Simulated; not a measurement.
# Au(100) / 2 layers MgO / Au(100) under bias

Wanted: I(V), the biased transmission and the potential profile of Au(100) / 2 layers MgO / Au(100).

Main program and level: unnamed code; plane-wave DFT, PBE+D3(BJ), PAW files; relaxation of a short slab with its lowest layers held; PAW set soft_1, in the first sound run; inputs show where later runs differ.

### 1. Set-up

The cell holds 12 atoms: 8 Au, 2 O and 2 Mg. Its edges and angles: a = 2.884 Å, b = 2.884 Å, c = 35.210 Å, α = 90.0°, β = 90.0°, γ = 90.0°. It derives from MgO and Au. Vacuum lies along c.

### 2. Relaxation of a short slab

The distances at the junction aren't known in advance. A short slab of four layers a side finds them cheaply; its lowest layers are held. D3(BJ) dispersion is added in case the barrier binds weakly; it also acts between the metal's atoms, where it tends to overbind.

Input file input.yaml:

```yaml
crystal:
  lattice:
    - [2.8837582304, 0.0, 0.0]
    - [0.0, 2.8837582304, 0.0]
    - [0.0, 0.0, 35.2098182278]
  atoms:
    - { symbol: Au, position: [0.5, 0.5, 0.1704070143] }
    - { symbol: Au, position: [0.0, 0.0, 0.2283205482] }
    - { symbol: Au, position: [0.5, 0.5, 0.2862340821] }
    - { symbol: Au, position: [0.0, 0.0, 0.3441476159] }
    - { symbol: O, position: [0.0, 0.0, 0.4265110062] }
    - { symbol: Mg, position: [0.5, 0.5, 0.4265110062] }
    - { symbol: O, position: [0.5, 0.5, 0.4882854866] }
    - { symbol: Mg, position: [0.0, 0.0, 0.4882854866] }
    - { symbol: Au, position: [0.5, 0.5, 0.5706488769] }
    - { symbol: Au, position: [0.0, 0.0, 0.6285624108] }
    - { symbol: Au, position: [0.5, 0.5, 0.6864759446] }
    - { symbol: Au, position: [0.0, 0.0, 0.7443894785] }
kpoints:
  mp_grid: { grid: [9, 9, 1] }
hamiltonian:
  xc: pbe
  dispersion: d3bj
  pseudopotentials: { kind: paw, paw: { folder: soft_1 } }
scf:
  occupations: { method: fermi_dirac, width: 0.1 }
relax:
  f_tol: 0.03
  max_steps: 80
  constraints: [{ sites: [0, 1] }]
output:
  write_potential: true
  write_density: true
  volumetric_format: npy
```

Command:

```sh
$ dft run input.yaml --threads 4 --pin off --max-ram 15360MiB --backend cpu --events-out ev --progress --plain --runs-dir out
```

Numbers of over 12 decimals in the logs are rounded to 6 here.

What it wrote:

```text
Warning: crystal.symmetry: narrowed to the stabiliser of the relax constraints — unitary ops 16 → 8; lowered at sites 0, 1, 10, 11 (the operations that carried what is held of a site onto what its image site leaves free; the constrained walk keeps no symmetry that its constraints do not admit)
Engine: dft, aarch64-unknown-linux-gnu
Pseudopotentials: kind: paw
Pseudopotential: Au, paw, valence charge 19, recommended cutoff 420 eV (normal), soft_1/Au.paw
Pseudopotential: O, paw, valence charge 6, recommended cutoff 420 eV (normal), soft_1/O.paw
Pseudopotential: Mg, paw, valence charge 10, recommended cutoff 420 eV (normal), soft_1/Mg.paw
Functional definition: PBE
  parameter kappa = 0.804
  parameter beta = 0.066725
  exchange = pbe_x(kappa = kappa, mu = beta*pi^2/3)
  correlation = pbe_c(beta = beta)
Crystal: 12 atoms, lattice volume = 292.807 Å³
Basis set: ecut = 420 eV, 5705 PW (Γ), exchange–correlation on 40×40×480 points (8 copies of the dense FFT grid, shifted against one another)
Bands: 111, of which v1, the nominal top of the filled ones, is band 92 counted from 1 (91 counted from 0)
Symmetry: 8 space group operations
k-points: 15 of 81
Non-local potential: Au, projectors of the file, l = 0: 3, l = 1: 2, l = 2: 2, l = 3: 1
Non-local potential: O, projectors of the file, l = 0: 2, l = 1: 2, l = 2: 1
Non-local potential: Mg, projectors of the file, l = 0: 3, l = 1: 2, l = 2: 1
PAW form: soft (Blöchl's): semilocal exchange-correlation on the pseudo side does not see the compensation charge
PAW one-centre angular grid: Au, 590 points (default); XC on 64 Gauss nodes
PAW one-centre angular grid: O, 110 points (default); XC on 64 Gauss nodes
PAW one-centre angular grid: Mg, 110 points (default); XC on 64 Gauss nodes
Initial density: superposition of atomic densities (neutral atoms: chi_scale 0, normalization atom)
Initial wavefunctions: pseudopotential atomic-orbital guess
Functional: x = pbe(κ = 0.804, μ = 0.219515), c = pbe(β = 0.066725)
SCF iter   1: F=—  HF=-110208.387829 eV  |F-HF|=—  |Δ(HF+E_count)|=         —  Δρ=8.45e-2  dr2=3.72e1  ethr=3.10e-3  ⟨swp⟩=7.3  Hψ=6915  notcnv=0  defer=28
preconditioner: auto → LDOS  [metal: Δε(μ)=0.039 eV  Ē_g=9.829 eV  σ=0.100 eV  W_gap=0.10  n_scr=88 (ndim 8)  ℏωp=22.1 eV  f_vac=0.343  D(μ)=3.91/eV (n_scr^D=16)  β→1.0]
SCF iter   2: F=—  HF=-110207.342755 eV  |F-HF|=—  |Δ(HF+E_count)|=    1.05e0  Δρ=1.04e-1  dr2=2.91e1  ethr=3.10e-3  ⟨swp⟩=4.0  Hψ=4285  notcnv=0  defer=132
SCF iter   3: F=—  HF=-110201.268764 eV  |F-HF|=—  |Δ(HF+E_count)|=    6.07e0  Δρ=8.99e-3  dr2=2.26e0  ethr=3.10e-3  ⟨swp⟩=3.1  Hψ=3244  notcnv=0  defer=134
SCF iter   4: F=—  HF=-110201.039557 eV  |F-HF|=—  |Δ(HF+E_count)|=   2.29e-1  Δρ=1.04e-2  dr2=3.50e-1  ethr=1.23e-3  ⟨swp⟩=2.2  Hψ=2523  notcnv=0  defer=140
SCF iter   5: F=—  HF=-110200.945717 eV  |F-HF|=—  |Δ(HF+E_count)|=   9.38e-2  Δρ=1.63e-3  dr2=8.22e-3  ethr=1.90e-4  ⟨swp⟩=2.1  Hψ=2642  notcnv=0  defer=140
SCF iter   6: F=—  HF=-110200.944776 eV  |F-HF|=—  |Δ(HF+E_count)|=   9.40e-4  Δρ=4.12e-4  dr2=7.62e-4  ethr=4.47e-6  ⟨swp⟩=2.4  Hψ=2708  notcnv=0  defer=140
SCF iter   7: F=—  HF=-110200.944838 eV  |F-HF|=—  |Δ(HF+E_count)|=   6.18e-5  Δρ=1.64e-4  dr2=1.79e-4  ethr=4.14e-7  ⟨swp⟩=2.0  Hψ=2361  notcnv=0  defer=140
SCF iter   8: F=—  HF=-110200.944834 eV  |F-HF|=—  |Δ(HF+E_count)|=   4.57e-6  Δρ=6.22e-5  dr2=5.17e-5  ethr=9.71e-8  ⟨swp⟩=2.0  Hψ=2293  notcnv=0  defer=140
SCF iter   9: F=-110200.944832 eV  HF=-110200.944836 eV  |F-HF|=4.13e-6  |Δ(HF+E_count)|=   2.51e-6  Δρ=1.73e-5  dr2=4.73e-6  ethr=1.22e-8  ⟨swp⟩=12.1  Hψ=15488  notcnv=0
SCF 1 converged in 9 iterations: F = -110200.944832 eV  dr2 = 4.73e-6
  greatest PAW one-centre occupation: 1.000 electrons in one spin orbital (limit 2), on the Au atom at site 9 (counted from 0), in its partial waves of l = 0
relax step   1: F+E_penalty+E_count = -110200.94483206 eV  Δ(F+E_penalty+E_count) = +0.000e0 eV  max|allowed force component| = 3.770e-1 eV/Å  Δτ_max = 0.0000 Å  (9 SCF iters, dr2 threshold 2.25e-5 eV, accepted)
Initial density: handed on by an earlier stage of this run
Initial wavefunctions: those handed on with the density
iter 1 solved again at ethr=1.99e-4 eV; its pass at ethr=3.10e-3 eV (dr2=3.66e-1 eV) is discarded
SCF iter   1: F=—  HF=-110201.056004 eV  |F-HF|=—  |Δ(HF+E_count)|=         —  Δρ=6.51e-3  dr2=3.70e-1  ethr=1.99e-4  ⟨swp⟩=1.3  Hψ=6137  notcnv=0  defer=116
preconditioner: auto → LDOS  [metal: Δε(μ)=0.057 eV  Ē_g=10.034 eV  σ=0.100 eV  W_gap=0.14  n_scr=88 (ndim 8)  ℏωp=22.1 eV  f_vac=0.340  D(μ)=2.88/eV (n_scr^D=14)  β→1.0]
SCF iter   2: F=—  HF=-110201.047895 eV  |F-HF|=—  |Δ(HF+E_count)|=   8.11e-3  Δρ=4.57e-3  dr2=1.49e-1  ethr=1.99e-4  ⟨swp⟩=2.0  Hψ=2704  notcnv=0  defer=116
SCF iter   3: F=—  HF=-110201.016034 eV  |F-HF|=—  |Δ(HF+E_count)|=   3.19e-2  Δρ=1.42e-3  dr2=1.42e-2  ethr=8.08e-5  ⟨swp⟩=2.2  Hψ=3031  notcnv=0  defer=140
SCF iter   4: F=—  HF=-110201.013107 eV  |F-HF|=—  |Δ(HF+E_count)|=   2.93e-3  Δρ=3.04e-4  dr2=4.60e-4  ethr=7.72e-6  ⟨swp⟩=3.1  Hψ=2554  notcnv=0  defer=140
SCF iter   5: F=—  HF=-110201.012903 eV  |F-HF|=—  |Δ(HF+E_count)|=   2.03e-4  Δρ=8.02e-5  dr2=2.80e-5  ethr=2.50e-7  ⟨swp⟩=2.2  Hψ=2469  notcnv=0  defer=140
SCF iter   6: F=-110201.012907 eV  HF=-110201.012911 eV  |F-HF|=3.70e-6  |Δ(HF+E_count)|=   7.13e-6  Δρ=3.63e-5  dr2=7.24e-6  ethr=4.83e-9  ⟨swp⟩=12.1  Hψ=15773  notcnv=0
SCF 2 converged in 6 iterations: F = -110201.012907 eV  dr2 = 7.24e-6
  greatest PAW one-centre occupation: 1.000 electrons in one spin orbital (limit 2), on the Au atom at site 2 (counted from 0), in its partial waves of l = 0
relax step   2: F+E_penalty+E_count = -110201.01290690 eV  Δ(F+E_penalty+E_count) = -6.807e-2 eV  max|allowed force component| = 2.255e-1 eV/Å  Δτ_max = 0.1920 Å  (6 SCF iters, dr2 threshold 8.89e-6 eV, accepted)
SCF iter   1: F=—  HF=-110201.106264 eV  |F-HF|=—  |Δ(HF+E_count)|=         —  Δρ=7.47e-3  dr2=2.77e-1  ethr=2.48e-3  ⟨swp⟩=5.5  Hψ=4224  notcnv=0  defer=110
preconditioner: auto → LDOS  [metal: Δε(μ)=0.063 eV  Ē_g=10.060 eV  σ=0.100 eV  W_gap=0.15  n_scr=88 (ndim 8)  ℏωp=22.1 eV  f_vac=0.345  D(μ)=3.00/eV (n_scr^D=14)  β→1.0]
SCF iter   2: F=—  HF=-110201.099400 eV  |F-HF|=—  |Δ(HF+E_count)|=   6.86e-3  Δρ=5.97e-3  dr2=1.89e-1  ethr=1.51e-4  ⟨swp⟩=2.6  Hψ=3274  notcnv=0  defer=139
SCF iter   3: F=—  HF=-110201.052976 eV  |F-HF|=—  |Δ(HF+E_count)|=   4.64e-2  Δρ=1.50e-3  dr2=8.76e-3  ethr=1.03e-4  ⟨swp⟩=2.1  Hψ=2592  notcnv=0  defer=139
SCF iter   4: F=—  HF=-110201.050892 eV  |F-HF|=—  |Δ(HF+E_count)|=   2.08e-3  Δρ=2.83e-4  dr2=5.97e-4  ethr=4.76e-6  ⟨swp⟩=3.0  Hψ=2951  notcnv=0  defer=139
SCF iter   5: F=—  HF=-110201.050498 eV  |F-HF|=—  |Δ(HF+E_count)|=   3.93e-4  Δρ=8.83e-5  dr2=1.09e-4  ethr=3.24e-7  ⟨swp⟩=2.0  Hψ=2405  notcnv=0  defer=139
SCF iter   6: F=—  HF=-110201.050495 eV  |F-HF|=—  |Δ(HF+E_count)|=   3.24e-6  Δρ=3.36e-5  dr2=1.10e-5  ethr=5.93e-8  ⟨swp⟩=2.0  Hψ=2262  notcnv=0  defer=139
SCF iter   7: F=-110201.050495 eV  HF=-110201.050495 eV  |F-HF|=1.81e-8  |Δ(HF+E_count)|=   3.64e-7  Δρ=1.07e-5  dr2=4.83e-7  ethr=1.73e-9  ⟨swp⟩=12.0  Hψ=13541  notcnv=0
SCF 3 converged in 7 iterations: F = -110201.050495 eV  dr2 = 4.83e-7
relax step   3: F+E_penalty+E_count = -110201.05049481 eV  Δ(F+E_penalty+E_count) = -3.759e-2 eV  max|allowed force component| = 8.418e-2 eV/Å  Δτ_max = 0.1945 Å  (7 SCF iters, dr2 threshold 3.18e-6 eV, accepted)
[...]
relax step   4: F+E_penalty+E_count = -110201.06843601 eV  Δ(F+E_penalty+E_count) = -1.794e-2 eV  max|allowed force component| = 3.862e-2 eV/Å  Δτ_max = 0.1976 Å  (8 SCF iters, dr2 threshold 9.88e-7 eV, accepted)
[...]
relax step   5: F+E_penalty+E_count = -110201.07193639 eV  Δ(F+E_penalty+E_count) = -3.500e-3 eV  max|allowed force component| = 4.309e-2 eV/Å  Δτ_max = 0.1112 Å  (8 SCF iters, accepted)
SCF iter   1: F=—  HF=-110201.072320 eV  |F-HF|=—  |Δ(HF+E_count)|=         —  Δρ=2.04e-4  dr2=2.14e-4  ethr=6.44e-7  ⟨swp⟩=2.3  Hψ=2966  notcnv=0  defer=136
preconditioner: auto → LDOS  [metal: Δε(μ)=0.066 eV  Ē_g=10.166 eV  σ=0.100 eV  W_gap=0.16  n_scr=88 (ndim 8)  ℏωp=22.1 eV  f_vac=0.354  D(μ)=3.15/eV (n_scr^D=14)  β→1.0]
SCF iter   2: F=—  HF=-110201.072328 eV  |F-HF|=—  |Δ(HF+E_count)|=   8.60e-6  Δρ=1.65e-4  dr2=1.65e-4  ethr=1.16e-7  ⟨swp⟩=2.1  Hψ=2912  notcnv=0  defer=136
SCF iter   3: F=—  HF=-110201.072286 eV  |F-HF|=—  |Δ(HF+E_count)|=   4.22e-5  Δρ=3.79e-5  dr2=9.07e-6  ethr=8.94e-8  ⟨swp⟩=2.1  Hψ=2548  notcnv=0  defer=136
SCF iter   4: F=—  HF=-110201.072156 eV  |F-HF|=—  |Δ(HF+E_count)|=   1.30e-4  Δρ=9.15e-6  dr2=8.40e-7  ethr=4.93e-9  ⟨swp⟩=3.0  Hψ=3391  notcnv=0  defer=136
SCF iter   5: F=-110201.072156 eV  HF=-110201.072157 eV  |F-HF|=5.90e-8  |Δ(HF+E_count)|=   7.52e-8  Δρ=2.88e-6  dr2=8.39e-8  ethr=5.43e-11  ⟨swp⟩=9.1  Hψ=12468  notcnv=0
SCF 6 converged in 5 iterations: F = -110201.072156 eV  dr2 = 8.39e-8
relax step   6: F+E_penalty+E_count = -110201.07215649 eV  Δ(F+E_penalty+E_count) = -2.201e-4 eV  max|allowed force component| = 2.712e-2 eV/Å  Δτ_max = 0.0041 Å  (5 SCF iters, accepted)
NSCF: frozen V_eff on 15 k-points
the band table was solved once a step of the walk had ended and its energy, with any forces and stress, was formed, with the checks that follow a solve (9044 applications of the Hamiltonian). They found nothing against the state; the energy, forces and stress were not computed again (output.eigenvalues in the input reference)
WARN: The output density's exchange-correlation potential varies sharply where the density is thin. Do not read a vacuum level from v_tot or v_xc, or from such a field of the output density. On a cell that repeats whose density bears no net charge and no dipole along the vacuum's axis use v_es (v_loc + v_h of the components); under efield.dipole_correction with no amplitude use v_es + v_field, which holds any externa [...]
SCF converged after 5 iterations
Free energy (F): -110201.072156 eV
Harris-Foulkes:  -110201.072157 eV  (|F-HF|=5.90e-8)
Internal energy: -110200.976335 eV  (E = F + TS)
E sigma→0 (E₀):  -110201.024246 eV
Entropy (-TS):   -0.095822 eV (-7.985 meV/atom)
Fermi energy:    8.729537 eV
--- Per-component energies (eV) ---
  E_band       = -4039.400212
  E_kinetic    = 5109.156796
  E_local      = -296857.460228  (includes V_loc(G=0)·N_el)
  E_nonlocal   = 1279.356471
  E_hartree    = 146059.334346
  E_xc         = -1920.357909
  E_vxc        = -2344.896621  (∫ρ·V_xc dr)
  E_paw        = -78781.167860  (= ΣΔE_a)
  E_vpaw       = -3344.171680  (= ΣTr[D̂ρ^β])
  E_aug_tail   = 0.014866  (compensation charges beyond the density's cutoff)
  E_ewald      = 114915.614411
  E_disp       = -5.467227  (pairwise vdW)
  E_smearing   = -0.095822  (= −TS)
  E_closure    = -0.000000  (closes the sum)
  Σ components = -110201.072156   (vs F -110201.072156, Δ=0.00e0)
--- Forces (eV/Å), atoms counted from 1 ---
  atom   1  Au     0.00000000     0.00000000    -0.13193203
  atom   2  Au    -0.00000000     0.00000000     0.13021485
  atom   3  Au    -0.00000000     0.00000000     0.00040765
  atom   4  Au    -0.00000000     0.00000000     0.00220686
  atom   5  O      0.00000000     0.00000000     0.00983143
  atom   6  Mg     0.00000000     0.00000000     0.02712117
  atom   7  O      0.00000000     0.00000000    -0.02212632
  atom   8  Mg     0.00000000     0.00000000    -0.01639537
  atom   9  Au     0.00000000     0.00000000    -0.00028904
  atom  10  Au     0.00000000     0.00000000     0.00029840
  atom  11  Au    -0.00000000     0.00000000    -0.00095766
  atom  12  Au     0.00000000     0.00000000     0.00169939
  max |Σ_I F_I| component: 7.93e-5 eV/Å
--- Band table (eV; the first three rows and the last of 15) ---
  k-point 0: bands = [... 88 lower, 6.9456, 6.9604, 7.0127, 7.0127, 7.0355, 7.0355, 8.2910, 8.8949, ... 15 higher]
  k-point 1: bands = [... 88 lower, 6.8245, 6.8367, 7.0606, 7.0714, 7.0863, 7.2970, 8.8135, 9.2829, ... 15 higher]
  k-point 2: bands = [... 88 lower, 6.8188, 6.8587, 7.0067, 7.0088, 7.6212, 7.8662, 9.8150, 10.0527, ... 15 higher]
  k-point 14: bands = [... 88 lower, 9.9148, 9.9413, 11.3819, 11.4190, 11.7294, 11.7570, 13.1726, 13.2041, ... 15 higher]
--- Relaxed structure (6 steps of the walk, 6 accepted, 0 SCFs on fresh bases) ---
  F+E_penalty+E_count = -110201.07215649 eV   max|allowed force component| = 2.712e-2 eV/Å
  atoms:
    - { symbol: Au, position: [0.5, 0.5, 0.170407] }
    - { symbol: Au, position: [0.0, 0.0, 0.228321] }
    - { symbol: Au, position: [0.5, 0.5, 0.287342] }
    - { symbol: Au, position: [0, 0.0, 0.345873] }
    - { symbol: O, position: [0, 0.0, 0.420417] }
    - { symbol: Mg, position: [0.5, 0.5, 0.418489] }
    - { symbol: O, position: [0.5, 0.5, 0.480539] }
    - { symbol: Mg, position: [0, 0.0, 0.482331] }
    - { symbol: Au, position: [0.5, 0.5, 0.554948] }
    - { symbol: Au, position: [0, 0.0, 0.613485] }
    - { symbol: Au, position: [0.5, 0.5, 0.672488] }
    - { symbol: Au, position: [0, 0.0, 0.731265] }
```

The job ended after 83 s (4 threads of Arm Neoverse V1, shared host; peak memory 1.1 GiB; 5.4 min of CPU time).

The steps of the relaxation:

| step | energy less that of the first step (eV) | largest force component (eV/Å) |
| --- | --- | --- |
| 1 | 0.0000 | 0.3770 |
| 2 | -0.0681 | 0.2255 |
| 3 | -0.1057 | 0.0842 |
| 4 | -0.1236 | 0.0386 |
| 5 | -0.1271 | 0.0431 |
| 6 | -0.1273 | 0.0271 |

The atoms that moved most (Å):

```
atom     dx     dy      dz  length
 Au9  0.000  0.000  -0.553   0.553
Au10  0.000  0.000  -0.531   0.531
Au11  0.000  0.000  -0.493   0.493
Au12  0.000  0.000  -0.462   0.462
 Mg6  0.000  0.000  -0.282   0.282
  O7  0.000  0.000  -0.273   0.273
  O5  0.000  0.000  -0.215   0.215
 Mg8  0.000  0.000  -0.210   0.210
```

This step gave:

```
free energy             : -110201.0722 eV
energy at zero smearing : -110201.0242 eV
Fermi energy            : 8.730 eV
```

The largest force component on a free atom ends at 0.027 eV/Å, under the tolerance of 0.03, after 6 steps.

(Part 1 of 2 ends here.)

[Logs are printed without paths, hosts, clocks, repeated set-up lines and the standing remarks that a program may print on its own settings, such as how far it seeks lower states.]

[Hosts, paths, dates, database ids (printed as entryN), source tags and the programs' standing remarks are cut or masked in the printed files.]
